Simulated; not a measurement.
# Scatterers in a Rh chain started as a zigzag

Aim: how strongly do single defects scatter electrons in this chain?

Main program and level: unnamed code; DFT RPBE, plane waves, PAW; relaxation of a chain's period, in the first sound run; inputs show where later runs differ.

Report form: the programs' logs are mostly left out.

**1. Set-up**

The cell holds 2 atoms: 2 Rh. Cell: a = 9.000 Å, b = 7.500 Å, c = 4.764 Å, α = 90.0°, β = 90.0°, γ = 90.0°. Vacuum lies along a and b. The structure's axis is c.

**2. Relaxation of atoms and period**

Band widths follow the bond lengths, so the chain is relaxed first. The atoms and the third cell vector are free; the box across stays fixed as vacuum. Moments are seeded so that a magnetic state can form if it lies lower. A Fermi-Dirac smearing is set since the result may be a metal. The pressure printed is a third of the stress's trace over the whole box, vacuum included; only the stress along the axis is relaxed.

The input, input.yaml:

```yaml
crystal:
  lattice:
    - [9.0, 0.0, 0.0]
    - [0.0, 7.5, 0.0]
    - [0.0, 0.0, 4.7643852111]
  atoms:
    - { symbol: Rh, position: [0.429631429, 0.5, 0.0], spin: 1.0 }
    - { symbol: Rh, position: [0.570368571, 0.5, 0.5], spin: 1.0 }
magnetization:
  spin_polarized: true
kpoints:
  mp_grid: { grid: [1, 1, 17] }
scf:
  occupations: { method: fermi_dirac, width: 0.05 }
hamiltonian:
  xc: rpbe
relax:
  cell: { fix: [a, b, alpha, beta, gamma] }
  max_steps: 60
```

Run with:

```
> dft run input.yaml --threads 4 --pin off --max-ram 8192MiB --backend cpu --events-out ev --progress --plain --runs-dir out
```

It took 29 s on 4 threads of Arm Neoverse V2, shared host; peak memory 0.6 GiB; 1.8 min of CPU time.

Relaxation path:

| step | energy less that of the first step (eV) | largest force component (eV/Å) | pressure (GPa) | volume (Å³) |
| --- | --- | --- | --- | --- |
| 1 | 0.0000 | 1.4315 | -1.79 | 321.60 |
| 2 | -0.4480 | 0.6620 | -0.86 | 310.12 |
| 3 | -0.7723 | 0.5726 | -0.73 | 294.76 |
| 4 | -0.9960 | 0.3999 | -0.79 | 279.32 |
| 5 | -1.0751 | 0.0858 | -0.32 | 268.06 |
| 6 | -1.0959 | 0.0420 | -0.14 | 257.91 |
| 7 | -1.1123 | 0.0253 | -0.14 | 246.10 |
| 8 | -1.1659 | 0.2301 | -0.04 | 230.40 |
| 9 | -1.1987 | 0.1710 | -0.54 | 214.63 |
| 10 | -1.4300 | 0.2490 | -0.88 | 198.96 |
| 11 | -1.7115 | 0.1991 | -1.01 | 182.88 |
| 12 | -1.6868 | 1.0245 | 1.81 | 167.49 |
| 13 | -1.7756 | 0.2212 | -0.49 | 175.43 |
| 14 | -1.7800 | 0.0644 | -0.04 | 174.01 |
| 15 | -1.7802 | 0.0025 | -0.11 | 174.05 |
| 16* | -1.7754 | 0.0002 | -0.11 | 174.05 |

Relaxation steps marked * repeat the geometry before them on a plane-wave basis chosen anew for their cell, so energy and pressure can jump there. Relaxation step 12 was tried and not accepted.

Forces are held to the 8 operations that the run works with; a distortion that breaks them can't arise in this run.

| cell as run | before | after | change |
| --- | --- | --- | --- |
| c (Å) | 4.764 | 2.579 | -45.9 % |

The atoms that moved most (Å, along periodic axes as changes of fractional coordinates times the final cell, across vacuum about the mean position):

| atom | dx | dy | dz | length |
| --- | --- | --- | --- | --- |
| Rh1 | -0.442 | 0.000 | 0.000 | 0.442 |
| Rh2 | 0.442 | 0.000 | 0.000 | 0.442 |

Final coordinates:

```cif
data_structure
_symmetry_space_group_name_H-M 'P 1'
_symmetry_Int_Tables_number 1
_cell_length_a 9.0000
_cell_length_b 7.5000
_cell_length_c 2.5786
_cell_angle_alpha 90.000
_cell_angle_beta 90.000
_cell_angle_gamma 90.000
_cell_volume 174.05
loop_
_atom_site_label
_atom_site_type_symbol
_atom_site_fract_x
_atom_site_fract_y
_atom_site_fract_z
_atom_site_occupancy
Rh1 Rh 0.38054 0.50000 0.00000 1
Rh2 Rh 0.61946 0.50000 0.50000 1
```

This step gave:

```
energy at zero smearing    : -12816.2765 eV
total moment               : 2.921 μB
absolute moment            : 2.950 μB
cell length along the wire : 2.579 Å
```

Site moment by atom:

| atom | site moment (μB) |
| --- | --- |
| Rh1 | 1.23 |
| Rh2 | 1.23 |

The cell's length comes to 2.579 Å with an absolute moment of 2.95 μB a cell. That is -46 % against the start, more than a small adjustment.

**3. The wire at its relaxed period**

This step: DFT RPBE, plane waves, PAW; channels and complex bands of a perfect chain.

At the relaxed period the Bloch states of the perfect chain are found at each energy: those that move forward count the open channels, and those that decay describe how a disturbance dies away inside the wire itself. An energy step of 0.035 eV is under the 0.039 eV that the program asks for its thermal average at 300 K.

input.yaml, the sections that differ from step 2:

```yaml
crystal:
  lattice:
    - [9.0, 0.0, 0.0]
    - [0.0, 7.5, 0.0]
    - [0.0, 0.0, 2.5785587089]
  atoms:
    - { symbol: Rh, position: [0.380537075, 0.5, 0.0], spin: 1.23 }
    - { symbol: Rh, position: [0.619462925, 0.5, 0.5], spin: 1.23 }
kpoints:
  mp_grid: { grid: [1, 1, 32] }
output:
  transmission:
    e_range: [-2, 2]
    de: 0.035
    kmesh: [1, 1]
    reduced_basis: true
    leads: [[0, 0]]
# magnetization, scf, hamiltonian: as in step 2
# relax: removed
```

Run time: 54 s. Hardware: 4 threads; peak memory 0.8 GiB; 3.1 min of CPU time.

Numbers from this step:

```
energy at zero smearing                                   : -12816.2724 eV
total moment                                              : 2.860 μB
absolute moment                                           : 2.893 μB
channels at the energy nearest the Fermi level, spin up   : 2
channels at the energy nearest the Fermi level, spin down : 6
conductance of the lead as this run defines it            : 4.009 G₀
band gap                                                  : 0 eV
```

The open channels of the lead by energy, zero at the Fermi level:

| energy (eV) | spin up | spin down |
| --- | --- | --- |
| -2.000 | 4 | 1 |
| -1.895 | 5 | 3 |
| -1.790 | 5 | 4 |
| -1.685 | 4 | 4 |
| -1.615 | 6 | 4 |
| -1.510 | 6 | 4 |
| -1.405 | 6 | 4 |
| -1.300 | 6 | 4 |
| -1.195 | 7 | 5 |
| -1.090 | 6 | 5 |
| -0.985 | 6 | 4 |
| -0.915 | 6 | 4 |
| -0.810 | 4 | 4 |
| -0.705 | 6 | 4 |
| -0.600 | 6 | 6 |
| -0.495 | 5 | 6 |
| -0.390 | 5 | 6 |
| -0.285 | 5 | 7 |
| -0.215 | 5 | 7 |
| -0.110 | 3 | 7 |
| -0.005 | 2 | 6 |
| 0.100 | 2 | 6 |
| 0.205 | 3 | 6 |
| 0.310 | 3 | 6 |
| 0.415 | 3 | 6 |
| 0.485 | 3 | 6 |
| 0.590 | 3 | 5 |
| 0.695 | 2 | 5 |
| 0.800 | 2 | 4 |
| 0.905 | 2 | 4 |
| 1.010 | 2 | 3 |
| 1.115 | 2 | 3 |
| 1.185 | 2 | 3 |
| 1.290 | 2 | 3 |
| 1.395 | 2 | 3 |
| 1.500 | 2 | 3 |
| 1.605 | 2 | 2 |
| 1.710 | 2 | 2 |
| 1.815 | 2 | 2 |
| 1.885 | 2 | 2 |

Spin up; the slowest values at each energy, most degenerate partners merged, listed up to 1.5 1/Å. The Im kz of the slowest decaying states by energy, zero at the Fermi level:

| energy (eV) | decay 1 (Å⁻¹) | decay 2 (Å⁻¹) | decay 3 (Å⁻¹) | decay 4 (Å⁻¹) |
| --- | --- | --- | --- | --- |
| -2.0000 | 0.159 | 0.239 | 0.353 | 0.815 |
| -1.7550 | 0.0466 | 0.142 | 0.329 | 0.728 |
| -1.5100 | 0.127 | 0.292 | 0.614 | 0.982 |
| -1.2650 | 0.253 | 0.456 | 0.883 | 1.16 |
| -0.9850 | 0.190 | 0.242 | 0.312 | 0.692 |
| -0.7400 | 0.0505 | 0.267 | 0.277 | 0.402 |
| -0.4950 | 0.174 | 0.247 | 0.481 | 0.555 |
| -0.2500 | 0.205 | 0.305 | 0.600 | 0.692 |
| -0.0050 | 0.0980 | 0.129 | 0.203 | 0.364 |
| 0.2400 | 0.171 | 0.293 | 0.406 | 0.749 |
| 0.4850 | 0.208 | 0.355 | 0.437 | 0.801 |
| 0.7650 | 0.102 | 0.230 | 0.410 | 0.465 |
| 1.0100 | 0.145 | 0.235 | 0.449 | 0.484 |
| 1.2550 | 0.163 | 0.230 | 0.483 | 0.500 |
| 1.5000 | 0.166 | 0.214 | 0.511 | 0.513 |
| 1.7450 | 0.152 | 0.182 | 0.520 | 0.540 |

Spin down; the slowest values at each energy, most degenerate partners merged, listed up to 1.5 1/Å. The Im kz of the slowest decaying states by energy, zero at the Fermi level:

| energy (eV) | decay 1 (Å⁻¹) | decay 2 (Å⁻¹) | decay 3 (Å⁻¹) | decay 4 (Å⁻¹) |
| --- | --- | --- | --- | --- |
| -2.000 | 0.0200 | 0.143 | 0.226 | 0.412 |
| -1.790 | 0.253 | 0.259 | 0.497 | 0.946 |
| -1.615 | 0.291 | 0.319 | 0.408 | 0.909 |
| -1.405 | 0.266 | 0.298 | 0.355 | 0.859 |
| -1.195 | 0.282 | 0.361 | 0.803 | 1.13 |
| -0.985 | 0.0326 | 0.242 | 0.349 | 0.737 |
| -0.810 | 0.123 | 0.182 | 0.330 | 0.672 |
| -0.600 | 0.156 | 0.300 | 0.574 | 0.990 |
| -0.390 | 0.134 | 0.263 | 0.443 | 0.923 |
| -0.215 | 0.224 | 0.321 | 0.853 | 1.04 |
| -0.005 | 0.153 | 0.170 | 0.258 | 0.736 |
| 0.205 | 0.185 | 0.227 | 0.436 | 0.984 |
| 0.415 | 0.190 | 0.332 | 0.407 | 0.955 |
| 0.590 | 0.141 | 0.176 | 0.508 | 0.518 |
| 0.800 | 0.125 | 0.287 | 0.595 | 0.641 |
| 1.010 | 0.0141 | 0.228 | 0.340 | 0.662 |
| 1.185 | 0.107 | 0.282 | 0.371 | 0.707 |
| 1.395 | 0.144 | 0.333 | 0.400 | 0.754 |
| 1.605 | 0.0660 | 0.160 | 0.373 | 0.423 |
| 1.815 | 0.0993 | 0.161 | 0.408 | 0.442 |

By hand: the program gives 4.6021 × 10^14 S/m² over the cell's cross-section of 67.50 Å² = 6.750 × 10^-19 m², so one cell conducts 3.106 × 10^-4 S. Divided by G0 = 2e²/h = 7.748 × 10^-5 S this is 4.01 G0, a resistance of 3.22 kΩ.

At the computed energy nearest the Fermi level there are 2 spin-up and 6 spin-down channels, and the thermal average gives 4.01 G₀.

**4. Relaxation of the scattering region**

This step: DFT RPBE, plane waves, PAW; relaxation of a junction in a chain, ends held.

System of this step: Rh chain started as a zigzag, one Rh replaced by Si. The cell holds 14 atoms: 13 Rh and 1 Si. Its edges and angles: a = 9.000 Å, b = 7.500 Å, c = 18.050 Å, α = 90.0°, β = 90.0°, γ = 90.0°. Regions: held atoms, 12 atoms (12 Rh); free atoms, 2 atoms (1 Si and 1 Rh). Vacuum lies along a and b. The structure's axis is c.

2 atoms at the defect are free to relax, while 12 stay where the perfect chain has them, so that the ends still repeat as a lead.

The input, input.yaml:

```yaml
crystal:
  lattice:
    - [9.0, 0.0, 0.0]
    - [0.0, 7.5, 0.0]
    - [0.0, 0.0, 18.0499109622]
  atoms:
    - { symbol: Rh, position: [0.380537075, 0.5, 0.0], spin: 1.23 }
    - { symbol: Rh, position: [0.619462925, 0.5, 0.071428571], spin: 1.23 }
    - { symbol: Rh, position: [0.380537075, 0.5, 0.142857143], spin: 1.23 }
    - { symbol: Rh, position: [0.619462925, 0.5, 0.214285714], spin: 1.23 }
    - { symbol: Rh, position: [0.380537075, 0.5, 0.285714286], spin: 1.23 }
    - { symbol: Rh, position: [0.619462925, 0.5, 0.357142857], spin: 1.23 }
    - { symbol: Si, position: [0.380537075, 0.5, 0.428571429] }
    - { symbol: Rh, position: [0.619462925, 0.5, 0.5], spin: 1.23 }
    - { symbol: Rh, position: [0.380537075, 0.5, 0.571428571], spin: 1.23 }
    - { symbol: Rh, position: [0.619462925, 0.5, 0.642857143], spin: 1.23 }
    - { symbol: Rh, position: [0.380537075, 0.5, 0.714285714], spin: 1.23 }
    - { symbol: Rh, position: [0.619462925, 0.5, 0.785714286], spin: 1.23 }
    - { symbol: Rh, position: [0.380537075, 0.5, 0.857142857], spin: 1.23 }
    - { symbol: Rh, position: [0.619462925, 0.5, 0.928571429], spin: 1.23 }
magnetization:
  spin_polarized: true
kpoints:
  mp_grid: { grid: [1, 1, 4] }
scf:
  occupations: { method: fermi_dirac, width: 0.05 }
hamiltonian:
  xc: rpbe
relax:
  constraints: [{ sites: [0, 1, 2, 3, 4, 5, 8, 9, 10, 11, 12, 13] }]
  f_tol: 0.03
  max_steps: 40
```

Run time: 2.1 min. Hardware: 4 threads; peak memory 2.9 GiB.

Step by step:

| step | energy less that of the first step (eV) | largest force component (eV/Å) |
| --- | --- | --- |
| 1 | 0.0000 | 1.5243 |
| 2 | -0.1928 | 0.6473 |
| 3 | -0.2169 | 0.1957 |
| 4 | -0.2198 | 0.0533 |
| 5 | -0.2200 | 0.0060 |

The atoms that moved most (Å):

| atom | dx | dy | dz | length |
| --- | --- | --- | --- | --- |
| Si7 | 0.252 | 0.000 | 0.026 | 0.253 |
| Rh8 | 0.044 | 0.000 | -0.025 | 0.051 |

This step gave:

```yaml
energy_at_zero_smearing: -83945.2009 eV
total_moment: 17.41 μB
absolute_moment: 17.75 μB
```

Site moment by atom:

| atom | site moment (μB) |
| --- | --- |
| Rh1 | 1.19 |
| Rh2 | 1.22 |
| Rh3 | 1.24 |
| Rh4 | 1.18 |
| Rh5 | 1.03 |
| Rh6 | 0.78 |
| Si7 | -0.02 |
| Rh8 | 0.76 |
| Rh9 | 1.00 |
| Rh10 | 1.18 |
| Rh11 | 1.24 |
| Rh12 | 1.22 |
| Rh13 | 1.19 |
| Rh14 | 1.20 |

The largest force component on a free atom ends at 0.006 eV/Å, under the limit of 0.03. Si ends nearest to Rh at 2.30 Å, Rh at 2.31 Å, Rh at 2.57 Å and Rh at 2.62 Å.

[end of part 1 of 2]

[Logs are printed without paths, hosts, clocks, repeated set-up lines and the standing remarks that a program may print on its own settings, such as how far it seeks lower states.]

[Hosts, paths, dates, database ids (printed as entryN), source tags and the programs' standing remarks are cut or masked in the printed files.]
